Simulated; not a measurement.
# Electron–phonon scattering in TiOs in the Bh ordering

How good a conductor is TiOs in the Bh ordering when only phonons scatter, and how much computing does the answer need?

Program: an electronic-structure code. Level of theory: DFT LDA, scalar-relativistic, plane waves, PAW, in the first sound run; inputs show where later runs differ. Results are calculated unless marked as measured.

Most raw output is cut from this account.

The structure was built from a prototype and need not be the compound's stable phase.

## (1) Starting point

It takes space group P-6m2 (No. 187, hexagonal). The conventional cell has a = 2.820 Å, b = 2.820 Å, c = 4.605 Å, α = 90.00°, β = 90.00°, γ = 120.00°. Nearest to Os lie 6 Os at 2.82 Å and 6 Ti at 2.82 Å. Nearest to Ti lie 6 Ti at 2.82 Å and 6 Os at 2.82 Å. Farther neighbours are not listed.

Coordinates:

```cif
data_structure
_symmetry_space_group_name_H-M 'P 1'
_symmetry_Int_Tables_number 1
_cell_length_a 2.8201
_cell_length_b 2.8201
_cell_length_c 4.6052
_cell_angle_alpha 90.000
_cell_angle_beta 90.000
_cell_angle_gamma 120.000
_cell_volume 31.72
loop_
_atom_site_label
_atom_site_type_symbol
_atom_site_fract_x
_atom_site_fract_y
_atom_site_fract_z
_atom_site_occupancy
Os1 Os 0.33333 0.66667 0.25000 1
Ti2 Ti 0.66667 0.33333 0.75000 1
```

## (2) Rough relaxation

The start is far from rest, so a relaxation with loose thresholds does the first part.

Contents of input.yaml:

```yaml
crystal:
  lattice:
    - [2.82008, 0.0, 0.0]
    - [-1.41004, 2.44226, 0.0]
    - [0.0, 0.0, 4.6052]
  atoms:
    - { symbol: Os, position: [0.33333333, 0.66666667, 0.25] }
    - { symbol: Ti, position: [0.66666667, 0.33333333, 0.75] }
kpoints:
  mp_grid: { grid: [9, 9, 4] }
hamiltonian:
  xc: lda
scf:
  occupations: { method: gaussian, width: 0.1 }
output:
  forces: true
  stress: true
  eigenvalues: true
relax:
  adjacent_minimum: "off"
  f_tol: 0.05
  max_steps: 80
  cell: { stress_tol: 0.5 }
```

On the command line:

```
> dft run input.yaml --threads 4 --pin off --max-ram 8192MiB --backend cpu --events-out ev --progress --plain --runs-dir out
```

Elapsed: 3.3 s, on 4 threads of Intel Xeon Platinum 8488C (Sapphire Rapids), shared host; peak memory 0.39 GiB.

The steps of the relaxation:

| step | energy less that of the first step (eV) | largest force component (eV/Å) | pressure (GPa) | volume (Å³) |
| --- | --- | --- | --- | --- |
| 1 | 0.0000 | 0.0000 | -21.20 | 31.72 |
| 2 | -0.2597 | 0.0000 | 1.17 | 28.52 |
| 3 | -0.3297 | 0.0000 | 4.45 | 28.20 |
| 4 | -0.3715 | 0.0000 | 2.38 | 28.57 |
| 5 | -0.3743 | 0.0000 | 0.58 | 28.73 |
| 6 | -0.3744 | 0.0000 | 0.04 | 28.80 |
| 7* | -0.3737 | 0.0000 | 0.04 | 28.80 |

Relaxation steps marked * repeat the geometry before them on a plane-wave basis chosen anew for their cell, so energy and pressure can jump there.

Forces are held to the 12 operations that the run works with; a distortion that breaks them can't arise in this run.

| conventional cell, symmetrised | before | after | change |
| --- | --- | --- | --- |
| a (Å) | 2.820 | 2.848 | +1.0 % |
| b (Å) | 2.820 | 2.848 | +1.0 % |
| c (Å) | 4.605 | 4.100 | -11.0 % |
| volume (Å³/atom) | 15.86 | 14.40 | -9.2 % |

Final coordinates:

```xyz
2
Lattice="2.8480 0.0000 0.0000 -1.4240 2.4664 0.0000 0.0000 0.0000 4.0996" Properties=species:S:1:pos:R:3 pbc="T T T"
Os    0.0000    1.6443    1.0249
Ti    1.4240    0.8221    3.0747
```

Numbers from this step:

```yaml
pressure: 0.04282 GPa
volume_per_atom: 14.40 Å³
metallic_on_mesh: yes
gap_on_the_k_mesh: 0 eV
```

The largest force is now zero by symmetry and the largest stress component 0.047 GPa.

## (3) Relaxing cell and atoms

Lattice constant and positions set the bands and the force constants, so the cell is relaxed first.

Contents of input.yaml:

```yaml
crystal:
  lattice:
    - [2.8480055025, 0.0, 0.0]
    - [-1.4240027513, 2.4664451153, 0.0]
    - [0.0, 0.0, 4.0996167089]
  atoms:
    - { symbol: Os, position: [0.3333333333, 0.6666666667, 0.25] }
    - { symbol: Ti, position: [0.6666666667, 0.3333333333, 0.75] }
kpoints:
  mp_grid: { grid: [12, 12, 8] }
hamiltonian:
  xc: lda
scf:
  occupations: { method: gaussian, width: 0.1 }
output:
  forces: true
  stress: true
  eigenvalues: true
  write_density: true
  write_potential: true
  elf: true
  volumetric_format: npy
relax:
  adjacent_minimum: "off"
  f_tol: 0.005
  max_steps: 80
  cell: { stress_tol: 0.05 }
```

Run time: 4.8 s. Hardware: 4 threads; peak memory 0.46 GiB.

The steps of the relaxation:

| step | energy less that of the first step (eV) | largest force component (eV/Å) | pressure (GPa) | volume (Å³) |
| --- | --- | --- | --- | --- |
| 1 | 0.0000 | 0.0000 | 0.14 | 28.80 |
| 2 | -0.0004 | 0.0000 | -0.46 | 28.89 |
| 3 | -0.0002 | 0.0000 | 0.88 | 28.74 |
| 4 | -0.0005 | 0.0000 | 0.00 | 28.84 |
| 5 | -0.0005 | 0.0000 | 0.00 | 28.84 |

The log counts 1 steps on a newly chosen plane-wave basis, not all of them marked here; energy and pressure can jump at such steps. Relaxation step 3 was tried and not accepted.

| conventional cell, symmetrised | before | after | change |
| --- | --- | --- | --- |
| a (Å) | 2.848 | 2.856 | +0.3 % |
| b (Å) | 2.848 | 2.856 | +0.3 % |
| c (Å) | 4.100 | 4.083 | -0.4 % |
| volume (Å³/atom) | 14.40 | 14.42 | +0.1 % |

Final coordinates:

```
Os Ti
1.0
     2.85564    0.00000    0.00000
    -1.42782    2.47306    0.00000
     0.00000    0.00000    4.08309
Os Ti
1 1
Direct
  0.33333 0.66667 0.25000
  0.66667 0.33333 0.75000
```

This step gave:

```
pressure        : -2.23e-4 GPa
volume per atom : 14.42 Å³
```

Valence density in the ac plane at fractional y = 0.333, with atoms of Ti within 0.2 Å of it. It is the smooth field of the valence electrons, not physical close to the nuclei.

Ten even steps from '0' (0 e/Å³) to '9' (10 e/Å³):
```
000000000000000
000000001222100
000000013565310
000000026898620
000000137999731
000000136999631
000000024787420
000000012343210
000000000111000
000000000000000
000000000000000
000000000000000
000000000000000
000000000000000
001100000000000
011110000000000
001100000000000
000000000000000
000000000000000
000000000000000
000000000000000
```
Columns run along a (2.9 Å), rows up along c (4.1 Å). Atoms in or near the plane, at fractional coordinates: Ti at (0.67, 0.75).

ELF in the ac plane at fractional y = 0.333, with atoms of Ti within 0.2 Å of it. It is the smooth field of the valence electrons, not physical close to the nuclei.

Values, 20 rows by 15 columns, each cell a mean:
```
0.25 0.35 0.40 0.40 0.35 0.24 0.16 0.15 0.21 0.28 0.31 0.28 0.20 0.15 0.16
0.16 0.26 0.36 0.36 0.26 0.16 0.17 0.31 0.49 0.57 0.58 0.57 0.49 0.31 0.16
0.14 0.18 0.29 0.29 0.18 0.14 0.28 0.54 0.63 0.56 0.50 0.56 0.63 0.54 0.28
0.16 0.14 0.23 0.23 0.14 0.16 0.40 0.63 0.55 0.28 0.13 0.28 0.55 0.63 0.40
0.17 0.13 0.21 0.21 0.13 0.17 0.44 0.64 0.47 0.11 0.01 0.11 0.48 0.64 0.44
0.16 0.14 0.23 0.23 0.14 0.16 0.40 0.63 0.54 0.26 0.12 0.26 0.54 0.62 0.40
0.14 0.18 0.29 0.29 0.18 0.14 0.29 0.54 0.61 0.53 0.45 0.53 0.61 0.53 0.29
0.16 0.26 0.36 0.36 0.26 0.16 0.18 0.33 0.49 0.55 0.57 0.55 0.49 0.33 0.18
0.24 0.34 0.39 0.39 0.34 0.24 0.17 0.17 0.24 0.31 0.33 0.31 0.24 0.17 0.17
0.33 0.36 0.37 0.37 0.36 0.33 0.26 0.19 0.15 0.14 0.14 0.14 0.15 0.19 0.26
0.34 0.33 0.33 0.33 0.33 0.34 0.33 0.29 0.24 0.21 0.19 0.21 0.24 0.29 0.33
0.31 0.31 0.32 0.32 0.31 0.31 0.33 0.35 0.35 0.33 0.33 0.33 0.35 0.35 0.33
0.29 0.32 0.35 0.35 0.32 0.29 0.29 0.33 0.37 0.40 0.40 0.40 0.37 0.33 0.29
0.29 0.35 0.40 0.40 0.35 0.29 0.26 0.30 0.36 0.41 0.42 0.41 0.36 0.30 0.26
0.29 0.36 0.41 0.41 0.36 0.29 0.25 0.28 0.35 0.40 0.42 0.40 0.35 0.28 0.25
0.29 0.35 0.40 0.40 0.35 0.29 0.26 0.30 0.36 0.41 0.42 0.41 0.36 0.30 0.26
0.29 0.32 0.36 0.36 0.33 0.29 0.29 0.33 0.37 0.40 0.41 0.40 0.37 0.33 0.29
0.31 0.31 0.31 0.31 0.31 0.31 0.33 0.35 0.36 0.34 0.34 0.34 0.36 0.35 0.33
0.35 0.33 0.32 0.32 0.33 0.35 0.34 0.31 0.25 0.21 0.20 0.21 0.25 0.31 0.34
0.34 0.37 0.37 0.37 0.37 0.34 0.27 0.18 0.13 0.11 0.11 0.11 0.13 0.18 0.27
```
Columns run along a (2.9 Å), rows up along c (4.1 Å). Atoms in or near the plane, at fractional coordinates: Ti at (0.67, 0.75).

Electrostatic potential energy in the ac plane at fractional y = 0.333, with atoms of Ti within 0.2 Å of it. With pseudopotentials it is smooth inside the atoms' cores, unlike the true potential.

Ten even steps from '0' (-18 eV) to '9' (21 eV):
```
999999875444578
899998742111247
799997521000125
789987310000013
689986310000013
689986310000013
789987410000014
899998631101136
999999864323468
999999887666788
999999998888899
888888999999999
766667899999998
643346899999998
532235789999987
532235789999987
543345789999987
754457899999998
877778899999998
988889999999999
999999988777889
```
Columns run along a (2.9 Å; values clipped at the 3rd and 97th percentile), rows up along c (4.1 Å). Atoms in or near the plane, at fractional coordinates: Ti at (0.67, 0.75).

The largest force is now zero by symmetry and the largest stress component 0.0062 GPa.

## (4) Relaxing tightly for phonons

No force is left; the cell is relaxed once more with another smearing and tight thresholds.

Contents of input.yaml:

```yaml
crystal:
  lattice:
    - [2.8556429527, 0.0, 0.0]
    - [-1.4278214764, 2.4730593411, 0.0]
    - [0.0, 0.0, 4.0830887957]
  atoms:
    - { symbol: Os, position: [0.3333333333, 0.6666666667, 0.25] }
    - { symbol: Ti, position: [0.6666666667, 0.3333333333, 0.75] }
kpoints:
  mp_grid: { grid: [12, 12, 8] }
hamiltonian:
  xc: lda
scf:
  occupations: { method: methfessel_paxton, width: 0.2 }
output:
  forces: true
  stress: true
  eigenvalues: true
relax:
  adjacent_minimum: "off"
  f_tol: 0.001
  max_steps: 60
  cell: { stress_tol: 0.01 }
```

Run time: 3.8 s. Hardware: 4 threads; peak memory 0.45 GiB.

Little changed from the start: no atom moved by 0.005 Å and no cell edge by 0.1 %.

Numbers from this step:

```yaml
pressure: 0.001663 GPa
```

The largest force is now zero by symmetry and the largest stress component 0.0043 GPa, small enough for phonons.

## (5) Lattice stability: q 2×2×1, k 6×6×4

Couplings are defined for a stable lattice alone, so phonons come first.

Contents of input.yaml:

```yaml
crystal:
  lattice:
    - [2.855336096, 0.0, 0.0]
    - [-1.427668048, 2.4727935955, 0.0]
    - [0.0, 0.0, 4.0832154042]
  atoms:
    - { symbol: Os, position: [0.3333333333, 0.6666666667, 0.25] }
    - { symbol: Ti, position: [0.6666666667, 0.3333333333, 0.75] }
kpoints:
  mp_grid: { grid: [6, 6, 4] }
hamiltonian:
  xc: lda
scf:
  occupations: { method: methfessel_paxton, width: 0.2 }
output:
  eigenvalues: true
phonons:
  method: dfpt
  qmesh: [2, 2, 1]
  temperatures: { t_max: 1000, t_step: 50 }
  qpath:
    path:
      - [[0.0, 0.0, 0.0], [0.5, 0.0, 0.0], [0.33333333, 0.33333333, 0.0], [0.0, 0.0, 0.0], [0.0, 0.0, 0.5], [0.5, 0.0, 0.5], [0.33333333, 0.33333333, 0.5], [0.0, 0.0, 0.5]]
      - [[0.5, 0.0, 0.5], [0.5, 0.0, 0.0]]
      - [[0.33333333, 0.33333333, 0.5], [0.33333333, 0.33333333, 0.0]]
    npoints: 10
```

Elapsed: 4.7 s, on 4 threads; peak memory 0.49 GiB.

Numbers from this step:

```yaml
zero_point_energy: 0.05834 eV/cell
share_of_imaginary_modes_in_the_plain_interpolation_between_solved_wavevectors: 0
highest_frequency_solved_or_plainly_interpolated: 325.9 cm⁻¹
debye_temperature_second_moment: 322 K
```

Solved on the 2×2×1 mesh alone; all other wavevectors are interpolated, and an axis with one point has no dispersion of its own. The phonon branches at the labelled points (cm⁻¹):

| point | branch 1 | branch 2 | branch 3 | branch 4 | branch 5 | branch 6 |
| --- | --- | --- | --- | --- | --- | --- |
| Γ | 0 | 0 | 0 | 167 | 167 | 255 |
| halfway | 62 | 64 | 88 | 173 | 222 | 256 |
| M | 86 | 108 | 111 | 173 | 179 | 326 |
| halfway | 94 | 109 | 114 | 166 | 215 | 312 |
| K | 104 | 104 | 124 | 153 | 273 | 273 |
| halfway | 73 | 73 | 93 | 186 | 212 | 266 |
| Γ | 0 | 0 | 0 | 167 | 167 | 255 |
| halfway | 49 | 49 | 76 | 159 | 159 | 244 |
| A | 75 | 75 | 114 | 149 | 149 | 228 |
| halfway | 83 | 95 | 119 | 164 | 198 | 253 |
| L | 90 | 112 | 122 | 163 | 178 | 326 |
| halfway | 95 | 110 | 123 | 159 | 215 | 311 |
| H | 104 | 104 | 124 | 153 | 273 | 273 |
| halfway | 86 | 98 | 120 | 181 | 190 | 264 |
| A | 75 | 75 | 114 | 149 | 149 | 228 |
| jump to L | 90 | 112 | 122 | 163 | 178 | 326 |
| halfway | 88 | 111 | 115 | 169 | 178 | 326 |
| M | 86 | 108 | 111 | 173 | 179 | 326 |
| jump to H | 104 | 104 | 124 | 153 | 273 | 273 |
| halfway | 104 | 104 | 124 | 153 | 273 | 273 |
| K | 104 | 104 | 124 | 153 | 273 | 273 |

Lowest modes at the softest wavevector of the mesh. Modes at q = (0.000, 0.500, 0.000), with each element's share of the kinetic energy:

| mode | frequency (cm⁻¹) | Os % | Ti % |
| --- | --- | --- | --- |
| 1 | 86.3 | 97 | 3 |
| 2 | 108.1 | 82 | 18 |
| 3 | 110.8 | 100 | 0 |
| 4 | 173.1 | 18 | 82 |
| 5 | 179.4 | 3 | 97 |
| 6 | 325.9 | 0 | 100 |

Displacements in mode 1 (86.3 cm⁻¹), the largest set to 1, in the home cell:
```
Os1 -1.00  0.00  0.00
Ti2 -0.33  0.00  0.00
```

Displacements in mode 2 (108.1 cm⁻¹), the largest set to 1, in the home cell:
```
Os1  0.00  0.00 -1.00
Ti2  0.00  0.00 -0.94
```

Among the solved wavevectors the lowest mode, translations apart, is 86.3 cm⁻¹, so these are real on this k mesh.

## (6) Electron–phonon run: q 2×2×1, k 6×6×4, scattering 12×12×8

A first run on coarse meshes.

input.yaml, as its differences from that of step 5:

```diff
@@ -26 +26,5 @@
     npoints: 10
+  electrical_resistivity:
+    mesh: [12, 12, 8]
+    temperatures: [20.0, 50.0, 77.0, 100.0, 150.0, 200.0, 300.0, 400.0, 600.0, 800.0]
+  electron_occupations: "off"
```

Elapsed: 29 s, on 4 threads; peak memory 0.66 GiB.

This step gave:

- resistivity at 300 K: 40.06 μΩ cm, mean of the axes
- coupling constant λ: 1.04
- density of states at the Fermi level: 0.9357 states/eV a spin and cell
- log mean phonon energy ħω_log: 17.21 meV
- transport coupling constant λ_tr: 1.162, 1.162, 1.046 (xx, yy, zz)
- Drude plasma energy: 5.916, 5.916, 5.204 eV (xx, yy, zz)
- resistivity times mean free path: 8.257, 8.257, 6.366 × 10⁻¹⁶ Ω m² (xx, yy, zz)
- second-moment phonon energy ħω₂: 20.74 meV, from the broadened α²F curve
- coupling λ by branch: 0.171, 0.2, 0.134, 0.227, 0.182, 0.125 (branches by rank of frequency)

Solved on the 2×2×1 mesh alone; all other wavevectors are interpolated, and an axis with one point has no dispersion of its own. The phonon branches at the labelled points (cm⁻¹):

(Unchanged from step 5.)

The Eliashberg function α²F has structure finer than the step of the table below, so its rows give means over 1 meV, whole bins alone (the curve runs from 0.158 to 40.2 meV). Peaks (meV: height): α²F 13.4: 1.31, 21.3: 0.989, 36.8: 0.510; α²F tr 13.4: 2.56, 21.3: 0.820.

The Eliashberg function α²F by phonon energy; means over each step:

| phonon energy (meV) | α²F | α²F tr |
| --- | --- | --- |
| 1 | 4.0e-6 | 0 |
| 2 | 2.2e-4 | 6.7e-5 |
| 3 | 0.00123 | 4.2e-4 |
| 4 | 0.00382 | 0.00152 |
| 5 | 0.00914 | 0.00426 |
| 6 | 0.0185 | 0.0100 |
| 7 | 0.0335 | 0.0210 |
| 8 | 0.0616 | 0.0464 |
| 9 | 0.129 | 0.122 |
| 10 | 0.250 | 0.271 |
| 11 | 0.490 | 0.583 |
| 12 | 0.528 | 0.715 |
| 13 | 0.829 | 1.46 |
| 14 | 0.454 | 0.757 |
| 15 | 0.146 | 0.213 |
| 16 | 0.00461 | 0.00830 |
| 17 | 0 | 0 |
| 18 | 4.0e-4 | 4.5e-4 |
| 19 | 0.122 | 0.139 |
| 20 | 0.480 | 0.515 |
| 21 | 0.873 | 0.762 |
| 22 | 0.799 | 0.658 |
| 23 | 0.568 | 0.416 |
| 24 | 0.382 | 0.329 |
| 25 | 0.439 | 0.376 |
| 26 | 0.367 | 0.280 |
| 27 | 0.285 | 0.194 |
| 28 | 0.191 | 0.153 |
| 29 | 0.183 | 0.145 |
| 30 | 0.243 | 0.142 |
| 31 | 0.155 | 0.0933 |
| 32 | 0.109 | 0.0744 |
| 33 | 0.0977 | 0.0679 |
| 34 | 0.113 | 0.0787 |
| 35 | 0.154 | 0.105 |
| 36 | 0.261 | 0.180 |
| 37 | 0.409 | 0.276 |
| 38 | 0.288 | 0.187 |
| 39 | 0.239 | 0.151 |

Resistivity, by row:

| T (K) | ρ_xx (μΩ cm) | ρ_yy | ρ_zz | ρ by Ziman's lowest order, mean | ρ by relaxation times, mean | within 2 % of the coarser mesh |
| --- | --- | --- | --- | --- | --- | --- |
| 20 | 0.05035 | 0.05035 | 0.04678 | 0.09443 | 0.05753 | no |
| 50 | 2.085 | 2.085 | 1.87 | 2.633 | 2.034 | no |
| 77 | 5.752 | 5.752 | 5.652 | 6.532 | 5.617 | no |
| 100 | 9.231 | 9.231 | 9.593 | 10.15 | 9.121 | no |
| 150 | 16.77 | 16.77 | 18.55 | 18.07 | 16.87 | no |
| 200 | 24.04 | 24.04 | 27.27 | 25.82 | 24.39 | no |
| 300 | 38.1 | 38.1 | 43.97 | 40.93 | 38.88 | no |
| 400 | 51.84 | 51.84 | 60.04 | 55.73 | 52.97 | no |
| 600 | 78.69 | 78.69 | 91.16 | 84.83 | 80.37 | no |
| 800 | 104.9 | 104.9 | 121.5 | 113.6 | 107.1 | no |

Some points of the scattering mesh along the symmetry lines, up to three branches each (those of largest λ), at most 39 rows; the frequencies are those of the scattering step, which can differ from the solved and plainly interpolated ones; single rows converge slowly. Mode couplings:

| q1 | q2 | q3 | branch | ħω (meV) | λ_q | half width (meV) |
| --- | --- | --- | --- | --- | --- | --- |
| 0.3333 | 0 | 0 | 2 | 10.35 | 0.292 | 0.092 |
| 0.3333 | 0 | 0 | 5 | 24.97 | 0.283 | 0.519 |
| 0.3333 | 0 | 0 | 6 | 36.28 | 0.298 | 1.15 |
| 0.3333 | 0.3333 | 0 | 1 | 12.91 | 0.54 | 0.264 |
| 0.3333 | 0.3333 | 0 | 5 | 33.87 | 0.382 | 1.29 |
| 0.3333 | 0.3333 | 0 | 6 | 33.87 | 0.382 | 1.29 |
| 0 | 0 | 0.125 | 3 | 4.92 | 0.0866 | 0.00615 |
| 0 | 0 | 0.125 | 4 | 20.4 | 0.172 | 0.211 |
| 0 | 0 | 0.125 | 5 | 20.4 | 0.172 | 0.211 |
| 0.0833 | 0 | 0.5 | 1 | 9.4 | 0.154 | 0.0399 |
| 0.0833 | 0 | 0.5 | 2 | 9.63 | 0.15 | 0.0409 |
| 0.0833 | 0 | 0.5 | 4 | 18.72 | 0.112 | 0.116 |
| 0.4167 | 0 | 0.5 | 1 | 11.04 | 0.134 | 0.0481 |
| 0.4167 | 0 | 0.5 | 2 | 13.57 | 0.196 | 0.106 |
| 0.4167 | 0 | 0.5 | 4 | 20.87 | 0.17 | 0.218 |
| 0.25 | 0.25 | 0.5 | 1 | 11.88 | 0.15 | 0.0621 |
| 0.25 | 0.25 | 0.5 | 2 | 13.21 | 0.191 | 0.0981 |
| 0.25 | 0.25 | 0.5 | 4 | 20.23 | 0.136 | 0.164 |
| 0.5 | 0 | 0.375 | 1 | 11.09 | 0.152 | 0.0548 |
| 0.5 | 0 | 0.375 | 2 | 13.81 | 0.16 | 0.0897 |
| 0.5 | 0 | 0.375 | 4 | 20.46 | 0.169 | 0.208 |
| 0.3333 | 0.3333 | 0.5 | 1 | 12.91 | 0.271 | 0.133 |
| 0.3333 | 0.3333 | 0.5 | 2 | 12.91 | 0.271 | 0.133 |
| 0.3333 | 0.3333 | 0.5 | 4 | 18.99 | 0.153 | 0.162 |
| 0.3333 | 0.3333 | 0 | 1 | 12.91 | 0.54 | 0.264 |
| 0.3333 | 0.3333 | 0 | 5 | 33.87 | 0.382 | 1.29 |
| 0.3333 | 0.3333 | 0 | 6 | 33.87 | 0.382 | 1.29 |

Largest shares of lambda; single rows converge slowly. Strongest modes:

| q1 | q2 | q3 | star | branch | ħω (meV) | λ_q | half width (meV) |
| --- | --- | --- | --- | --- | --- | --- | --- |
| 0.08333 | 0.4167 | 0.25 | 24 | 4 | 20.96 | 0.4536 | 0.5858 |
| 0.25 | 0.3333 | 0.25 | 24 | 4 | 19.63 | 0.4035 | 0.457 |
| 0.1667 | 0.3333 | 0.25 | 24 | 4 | 21.03 | 0.4022 | 0.523 |
| 0.08333 | 0.3333 | 0.25 | 24 | 4 | 22.59 | 0.3571 | 0.5356 |
| 0.08333 | 0.4167 | 0.125 | 24 | 4 | 21.37 | 0.3058 | 0.4105 |
| 0.25 | 0.3333 | 0.25 | 24 | 1 | 12.29 | 0.2889 | 0.1283 |
| 0.1667 | 0.25 | 0.25 | 24 | 4 | 23 | 0.2854 | 0.4439 |
| 0.25 | 0.3333 | 0.25 | 24 | 2 | 13.29 | 0.2728 | 0.1416 |

300 K. Table of cumulative share of the conductivity by mean free path:

| mean free path (nm) | along x | along z |
| --- | --- | --- |
| 0.631 | 0.00200 | 0.00992 |
| 0.708 | 0.00643 | 0.0292 |
| 0.794 | 0.0207 | 0.0810 |
| 0.891 | 0.0383 | 0.0926 |
| 1 | 0.0443 | 0.107 |
| 1.12 | 0.0504 | 0.147 |
| 1.26 | 0.0764 | 0.309 |
| 1.41 | 0.0942 | 0.404 |
| 1.58 | 0.131 | 0.518 |
| 1.78 | 0.178 | 0.681 |
| 2.00 | 0.207 | 0.720 |
| 2.24 | 0.267 | 0.757 |
| 2.51 | 0.475 | 0.829 |
| 2.82 | 0.857 | 0.906 |
| 3.16 | 0.911 | 0.971 |
| 3.55 | 0.914 | 0.972 |
| 3.98 | 0.923 | 0.974 |
| 4.47 | 0.956 | 0.976 |

Resistivity by mesh:

| mesh | T (K) | mean rho (μΩ cm) |
| --- | --- | --- |
| 12x12x8 | 20 | 0.04916 |
| 12x12x8 | 300 | 40.06 |
| 12x12x8 | 800 | 110.4 |
| 6x6x4 | 20 | 0.05307 |
| 6x6x4 | 300 | 46.71 |
| 6x6x4 | 800 | 130 |

No LO-TO term; unit eigenvectors of the mass-weighted matrix. Modes at Γ, with each element's share of the kinetic energy:

| mode | frequency (cm⁻¹) | symmetry | Os % | Ti % |
| --- | --- | --- | --- | --- |
| 1 | 0.0 | unnamed | 80 | 20 |
| 2 | 0.0 | unnamed | 80 | 20 |
| 3 | 0.0 | unnamed | 80 | 20 |
| 4 | 166.6 | E' | 20 | 80 |
| 5 | 166.6 | E' | 20 | 80 |
| 6 | 255.4 | A2'' | 20 | 80 |

Displacements in mode 4 (166.6 cm⁻¹), the largest set to 1:
```
Os1  0.00 -0.25  0.00
Ti2  0.00  1.00  0.00
```

Displacements in mode 6 (255.4 cm⁻¹), the largest set to 1:
```
Os1  0.00  0.00 -0.25
Ti2  0.00  0.00  1.00
```

Harmonic mean-square displacement, third of the trace. U eq, by row:

| T (K) | Os1 U_eq (Å²) | Ti2 U_eq (Å²) |
| --- | --- | --- |
| 0 | 9.60e-4 | 0.00184 |
| 100 | 0.00185 | 0.00242 |
| 300 | 0.005 | 0.00534 |
| 600 | 0.00989 | 0.01028 |

By its own test the run is not converged in the mesh. λ = 1.04 and 40.1 μΩ cm at 300 K. The run's own test puts 38 % between its two finest meshes on the component of the resistivity at 300 K that moves most, so it is not converged. By the run's own test λ moves by 8 % between its two finest scattering meshes.

(Part 1 of 2 ends here.)

[Logs are printed without paths, hosts, clocks, repeated set-up lines and the standing remarks that a program may print on its own settings, such as how far it seeks lower states.]

[Hosts, paths, dates, database ids (printed as entryN), source tags and the programs' standing remarks are cut or masked in the printed files.]
